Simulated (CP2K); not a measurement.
# Inner-shell spectrum of 1,3,5-trifluorobenzene, part 3 of 3

Aim: the absorption lines of gas-phase 1,3,5-trifluorobenzene (C K edge), atom by atom, and how they depend on functional, basis and the core-level correction.

CP2K 2026.2; core excitations of 1,3,5-trifluorobenzene by linear-response TDDFT with core-valence separation.

So far. Step 6 (GW2X on another functional, C K edge): Against PBEh(45%) in aug-cc-pVDZ, the leading lines move by +7.61 eV (C2, to 291.28) and +7.32 eV (C3, to 289.22). The next line of C2 over the strength cut lies 2.23 eV higher, against 2.70. Step 7 (Another basis, C K edge): Against PBEh(45%) in aug-cc-pVDZ, the leading lines move by +0.02 eV (C2, to 283.69) and +0.01 eV (C3, to 281.91). The next line of C2 over the strength cut lies 2.94 eV higher, against 2.70.

**8. Full TDDFT, C K edge**

Level of this step: core excitations by linear-response TDDFT with core-valence separation, all-electron GAPW, PBEh(45%) (CP2K).

Changed: the Tamm–Dancoff approximation dropped. The orbitals of the earlier run with this functional and basis are copied in, so most of the SCF is skipped.

Contents of run.inp:

```
&GLOBAL
  PROJECT mol
  RUN_TYPE ENERGY
  PRINT_LEVEL LOW
  PREFERRED_DIAG_LIBRARY SCALAPACK
&END GLOBAL
&FORCE_EVAL
  &DFT
    BASIS_SET_FILE_NAME EMSL_BASIS_SETS
    POTENTIAL_FILE_NAME POTENTIAL
    AUTO_BASIS RI_XAS MEDIUM
    CHARGE 0
    &MGRID
      CUTOFF 300
      REL_CUTOFF 50
      NGRIDS 5
    &END MGRID
    &QS
      METHOD GAPW
    &END QS
    &POISSON
      PERIODIC NONE
      PSOLVER WAVELET
    &END POISSON
    &SCF
      SCF_GUESS RESTART
      EPS_SCF 1.0E-07
      MAX_SCF 60
    &END SCF
    &XC
      &XC_FUNCTIONAL
        &HYB_GGA_XC_PBEH
          _BETA 0.45
        &END HYB_GGA_XC_PBEH
      &END XC_FUNCTIONAL
      &HF
        FRACTION 0.45
        &MEMORY
          MAX_MEMORY 6000
        &END MEMORY
      &END HF
    &END XC
    &XAS_TDP
      &DONOR_STATES
        DEFINE_EXCITED BY_INDEX
        ATOM_LIST 2 3
        STATE_TYPES 1s 1s
        N_SEARCH 9
        LOCALIZE
      &END DONOR_STATES
      TAMM_DANCOFF F
      N_EXCITED 30
      GRID C 150 200
      &KERNEL
        RI_REGION 3
        &XC_FUNCTIONAL
          &HYB_GGA_XC_PBEH
            _BETA 0.45
          &END HYB_GGA_XC_PBEH
        &END XC_FUNCTIONAL
        &EXACT_EXCHANGE
          FRACTION 0.45
        &END EXACT_EXCHANGE
      &END KERNEL
    &END XAS_TDP
    &LOCALIZE
    &END LOCALIZE
  &END DFT
  &SUBSYS
    &CELL
      ABC 14 14 14
      PERIODIC NONE
    &END CELL
    &TOPOLOGY
      &CENTER_COORDINATES
      &END CENTER_COORDINATES
    &END TOPOLOGY
    &COORD
      F    -0.115505    2.731315    0.090889
      C    -0.070342    1.368489    0.042853
      C     1.185135    0.769324    0.039537
      C     1.212540   -0.620129   -0.001711
      F     2.419909   -1.240095    0.000796
      C     0.069794   -1.411085   -0.042851
      C    -1.150474   -0.743967   -0.042976
      F    -2.279936   -1.506144   -0.089264
      C    -1.264518    0.646919    0.002731
      H     2.097893    1.358489    0.067865
      H     0.127151   -2.495717   -0.074651
      H    -2.231645    1.142600    0.006782
    &END COORD
    &KIND F
      BASIS_SET aug-cc-pVDZ
      POTENTIAL ALL
    &END KIND
    &KIND C
      BASIS_SET aug-cc-pVDZ
      POTENTIAL ALL
    &END KIND
    &KIND H
      BASIS_SET aug-cc-pVDZ
      POTENTIAL ALL
    &END KIND
  &END SUBSYS
&END FORCE_EVAL
```

Command:

```sh
OMP_NUM_THREADS=2 cp2k.psmp -i run.inp -o run.out
```

Numbers of over 12 decimals in the logs are rounded to 6 here.

The program printed:

```text
 [... SCF ...]
 Total energy:                                              -529.492129
 [...]
  # Start of calculations for donor state of type 1s for atom   2 of kind C
    The following localized MO(s) have been associated with the donor state(s)
    based on the overlap with the components of a minimal STO basis:
                                             Spin   MO index     overlap(sum)
                                                1          4          0.98513
[...]
Mulliken population analysis retricted to the associated MO(s) yields:
                                                  Spin  MO index     charge
                                                     1         8      0.981
    Calculations done:
    First singlet XAS excitation energy (eV):                281.903744
  !===========================================================================!
  !     End of TDDFPT driven X-rays absorption spectroscopy calculations      !
  !===========================================================================!
 ENERGY| Total FORCE_EVAL ( QS ) energy [hartree]           -529.492129
```

The job ended after 42 s (2 threads of Arm Neoverse V1, shared host; peak memory 3 GiB).

Against PBEh(45%) in aug-cc-pVDZ, the leading lines stay where they were.

**9. Scalar relativity, C K edge**

Changed: relativity from none to ZORA.

Contents of run.inp:

```
&GLOBAL
  PROJECT mol
  RUN_TYPE ENERGY
  PRINT_LEVEL LOW
  PREFERRED_DIAG_LIBRARY SCALAPACK
&END GLOBAL
&FORCE_EVAL
  &DFT
    BASIS_SET_FILE_NAME EMSL_BASIS_SETS
    POTENTIAL_FILE_NAME POTENTIAL
    AUTO_BASIS RI_XAS MEDIUM
    CHARGE 0
    &MGRID
      CUTOFF 300
      REL_CUTOFF 50
      NGRIDS 5
    &END MGRID
    &QS
      METHOD GAPW
    &END QS
    &POISSON
      PERIODIC NONE
      PSOLVER WAVELET
    &END POISSON
    &SCF
      SCF_GUESS ATOMIC
      EPS_SCF 1.0E-07
      MAX_SCF 60
    &END SCF
    &RELATIVISTIC
      METHOD ZORA
      ZORA_TYPE MP
      TRANSFORMATION ATOM
    &END RELATIVISTIC
    &XC
      &XC_FUNCTIONAL
        &HYB_GGA_XC_PBEH
          _BETA 0.45
        &END HYB_GGA_XC_PBEH
      &END XC_FUNCTIONAL
      &HF
        FRACTION 0.45
        &MEMORY
          MAX_MEMORY 6000
        &END MEMORY
      &END HF
    &END XC
    &XAS_TDP
      &DONOR_STATES
        DEFINE_EXCITED BY_INDEX
        ATOM_LIST 2 3
        STATE_TYPES 1s 1s
        N_SEARCH 9
        LOCALIZE
      &END DONOR_STATES
      TAMM_DANCOFF T
      N_EXCITED 30
      GRID C 150 200
      &KERNEL
        RI_REGION 3
        &XC_FUNCTIONAL
          &HYB_GGA_XC_PBEH
            _BETA 0.45
          &END HYB_GGA_XC_PBEH
        &END XC_FUNCTIONAL
        &EXACT_EXCHANGE
          FRACTION 0.45
        &END EXACT_EXCHANGE
      &END KERNEL
    &END XAS_TDP
    &LOCALIZE
    &END LOCALIZE
  &END DFT
  &SUBSYS
    &CELL
      ABC 14 14 14
      PERIODIC NONE
    &END CELL
    &TOPOLOGY
      &CENTER_COORDINATES
      &END CENTER_COORDINATES
    &END TOPOLOGY
    &COORD
      F    -0.115505    2.731315    0.090889
      C    -0.070342    1.368489    0.042853
      C     1.185135    0.769324    0.039537
      C     1.212540   -0.620129   -0.001711
      F     2.419909   -1.240095    0.000796
      C     0.069794   -1.411085   -0.042851
      C    -1.150474   -0.743967   -0.042976
      F    -2.279936   -1.506144   -0.089264
      C    -1.264518    0.646919    0.002731
      H     2.097893    1.358489    0.067865
      H     0.127151   -2.495717   -0.074651
      H    -2.231645    1.142600    0.006782
    &END COORD
    &KIND F
      BASIS_SET aug-cc-pVDZ
      POTENTIAL ALL
    &END KIND
    &KIND C
      BASIS_SET aug-cc-pVDZ
      POTENTIAL ALL
    &END KIND
    &KIND H
      BASIS_SET aug-cc-pVDZ
      POTENTIAL ALL
    &END KIND
  &END SUBSYS
&END FORCE_EVAL
```

The program printed:

```text
 [... SCF ...]
 Total energy:                                              -529.964628
 [...]
  # Start of calculations for donor state of type 1s for atom   2 of kind C
    The following localized MO(s) have been associated with the donor state(s)
    based on the overlap with the components of a minimal STO basis:
                                             Spin   MO index     overlap(sum)
                                                1          4          0.96807
[...]
Mulliken population analysis retricted to the associated MO(s) yields:
                                                  Spin  MO index     charge
                                                     1         8      0.967
    Calculations done:
    First singlet XAS excitation energy (eV):                282.111201
  !===========================================================================!
  !     End of TDDFPT driven X-rays absorption spectroscopy calculations      !
  !===========================================================================!
 ENERGY| Total FORCE_EVAL ( QS ) energy [hartree]           -529.964628
```

Run time: 2.1 min. Hardware: 2 threads; peak memory 3 GiB; 3.7 min of CPU time.

Against PBEh(45%) in aug-cc-pVDZ, the leading lines move by +0.28 eV (C2, to 283.95) and +0.21 eV (C3, to 282.11).

**10. Another input, C K edge**

In this try the input is made faulty on purpose, to show what that does.

Contents of run.inp:

```
&GLOBAL
  PROJECT mol
  RUN_TYPE ENERGY
  PRINT_LEVEL LOW
  PREFERRED_DIAG_LIBRARY SCALAPACK
&END GLOBAL
&FORCE_EVAL
  &DFT
    BASIS_SET_FILE_NAME EMSL_BASIS_SETS
    POTENTIAL_FILE_NAME POTENTIAL
    AUTO_BASIS RI_XAS MEDIUM
    CHARGE 0
    &MGRID
      CUTOFF 300
      REL_CUTOFF 50
      NGRIDS 5
    &END MGRID
    &QS
      METHOD GAPW
    &END QS
    &POISSON
      PERIODIC NONE
      PSOLVER WAVELET
    &END POISSON
    &SCF
      SCF_GUESS ATOMIC
      EPS_SCF 1.0E-07
      MAX_SCF 60
    &END SCF
    &XC
      &XC_FUNCTIONAL
        &HYB_GGA_XC_PBEH
          _BETA 0.45
        &END HYB_GGA_XC_PBEH
      &END XC_FUNCTIONAL
      &HF
        FRACTION 0.45
        &MEMORY
          MAX_MEMORY 6000
        &END MEMORY
      &END HF
    &END XC
    &XAS_TDP
      &DONOR_STATES
        DEFINE_EXCITED BY_INDEX
        ATOM_LIST 2 3
        STATE_TYPES 1s 1s
        N_SEARCH 9
        LOCALIZE
      &END DONOR_STATES
      TAMM_DANCOFF T
      N_EXCITED 30
      GRID C 150 200
      &KERNEL
        RI_REGION 3
        &XC_FUNCTIONAL
          &HYB_GGA_XC_PBEH
            _BETA 0.45
          &END HYB_GGA_XC_PBEH
        &END XC_FUNCTIONAL
        &EXACT_EXCHANGE
          FRACTION 0.45
        &END EXACT_EXCHANGE
      &END KERNEL
    &END XAS_TDP
    &LOCALIZE
    &END LOCALIZE
  &END DFT
  &SUBSYS
    &CELL
      ABC 14 14 14
      PERIODIC NONE
    &END CELL
    &TOPOLOGY
      &CENTER_COORDINATES
      &END CENTER_COORDINATES
    &END TOPOLOGY
    &COORD
      F    -0.115505    2.731315    0.090889
      C    -0.070342    1.368489    0.042853
      C     1.185135    0.769324    0.039537
      C     1.212540   -0.620129   -0.001711
      F     2.419909   -1.240095    0.000796
      C     0.069794   -1.411085   -0.042851
      C    -1.150474   -0.743967   -0.042976
      F    -2.279936   -1.506144   -0.089264
      C    -1.264518    0.646919    0.002731
      H     2.097893    1.358489    0.067865
      H     0.127151   -2.495717   -0.074651
      H    -2.231645    1.142600    0.006782
    &END COORD
    &KIND F
      BASIS_SET 3-21G*
      POTENTIAL ALL
    &END KIND
    &KIND C
      BASIS_SET 3-21G*
      POTENTIAL ALL
    &END KIND
    &KIND H
      BASIS_SET 3-21G*
      POTENTIAL ALL
    &END KIND
  &END SUBSYS
&END FORCE_EVAL
```

The program printed:

```text
 [... SCF ...]
 Total energy:                                              -526.553620
 [...]
  # Start of calculations for donor state of type 1s for atom   2 of kind C
    The following localized MO(s) have been associated with the donor state(s)
    based on the overlap with the components of a minimal STO basis:
                                             Spin   MO index     overlap(sum)
                                                1          4          0.98963
[...]
Mulliken population analysis retricted to the associated MO(s) yields:
                                                  Spin  MO index     charge
                                                     1         8      0.989
    Calculations done:
    First singlet XAS excitation energy (eV):                280.573794
  !===========================================================================!
  !     End of TDDFPT driven X-rays absorption spectroscopy calculations      !
  !===========================================================================!
 ENERGY| Total FORCE_EVAL ( QS ) energy [hartree]           -526.553620
```

Elapsed: 39 s, on 2 threads; peak memory 1.5 GiB.

The input has a fault: the basis is far too small. Against PBEh(45%) in aug-cc-pVDZ, the leading lines move by -1.36 eV (C2, to 282.31) and -1.33 eV (C3, to 280.57). The next line of C2 over the strength cut lies 3.31 eV higher, against 2.70.

| atom | energy (eV) | states | strength, one atom |
| --- | --- | --- | --- |
| C2 (bonded to 2 C and F), 3 alike | 282.31 | 1 | 0.0614 |
|  | 285.62 | 1 | 0.0501 |
|  | 289.14 | 1 | 0.0135 |
|  | 289.60 | 1 | 0.0089 |
| C3 (bonded to 2 C and H), 3 alike | 280.57 | 1 | 0.0451 |
|  | 284.42 | 1 | 0.0159 |
|  | 286.65 | 1 | 0.0131 |
|  | 286.76 | 1 | 0.0091 |

**11. The C K edge level by level**

| level | exact exchange (%) | C2 (eV) | C3 (eV) |
| --- | --- | --- | --- |
| PBE0 | 25 | 278.24 | 276.18 |
| PBEh(45%) | 45 | 283.67 | 281.90 |
| PBE0 + GW2X | 25 | 291.28 | 289.22 |
| PBEh(45%) + GW2X | 45 | 289.50 | 287.71 |

Leading lines.

**12. What came out**

```
C 1s ionisation energy, PBEh(45%) + GW2X  : C2 295.22 and C3 292.70 eV
C K edge, leading lines, PBEh(45%) + GW2X : C2 289.50 eV and C3 287.71 eV
```

What this shows: ZORA raises the C K line by 0.28 eV in this basis. With GW2X the ionisation energy of C2 follows the functional less (294.89 and 295.22 eV) than the term value does (3.61 and 5.72 eV). At the C K edge the leading line of C2 moves from 278.2 eV (PBE0) to 283.7 eV (PBEh(45%)); with GW2X it lies at 291.3 eV (PBE0) and 289.5 eV (PBEh(45%)). At PBEh(45%) + GW2X the leading lines run from C3 (bonded to 2 C and H) to C2 (bonded to 2 C and F) over 1.79 eV. Lines are vertical, at one geometry, with no vibrational structure. GW2X ionisation energies and lines can be off by 1 to 2 eV either way, and a good line position may hide errors that cancel. These values hold no scalar relativity, about 0.1 eV for C 1s. Rydberg lines, and the discretised continuum above threshold, depend on the basis and the box.

[Banner, clock and machine lines of the logs are left out without a mark of their own.]

[Logs are printed without paths, hosts, clocks, repeated set-up lines and the standing remarks that a program may print on its own settings, such as how far it seeks lower states.]

[Hosts, paths, dates, database ids (printed as entryN), source tags and the programs' standing remarks are cut or masked in the printed files.]
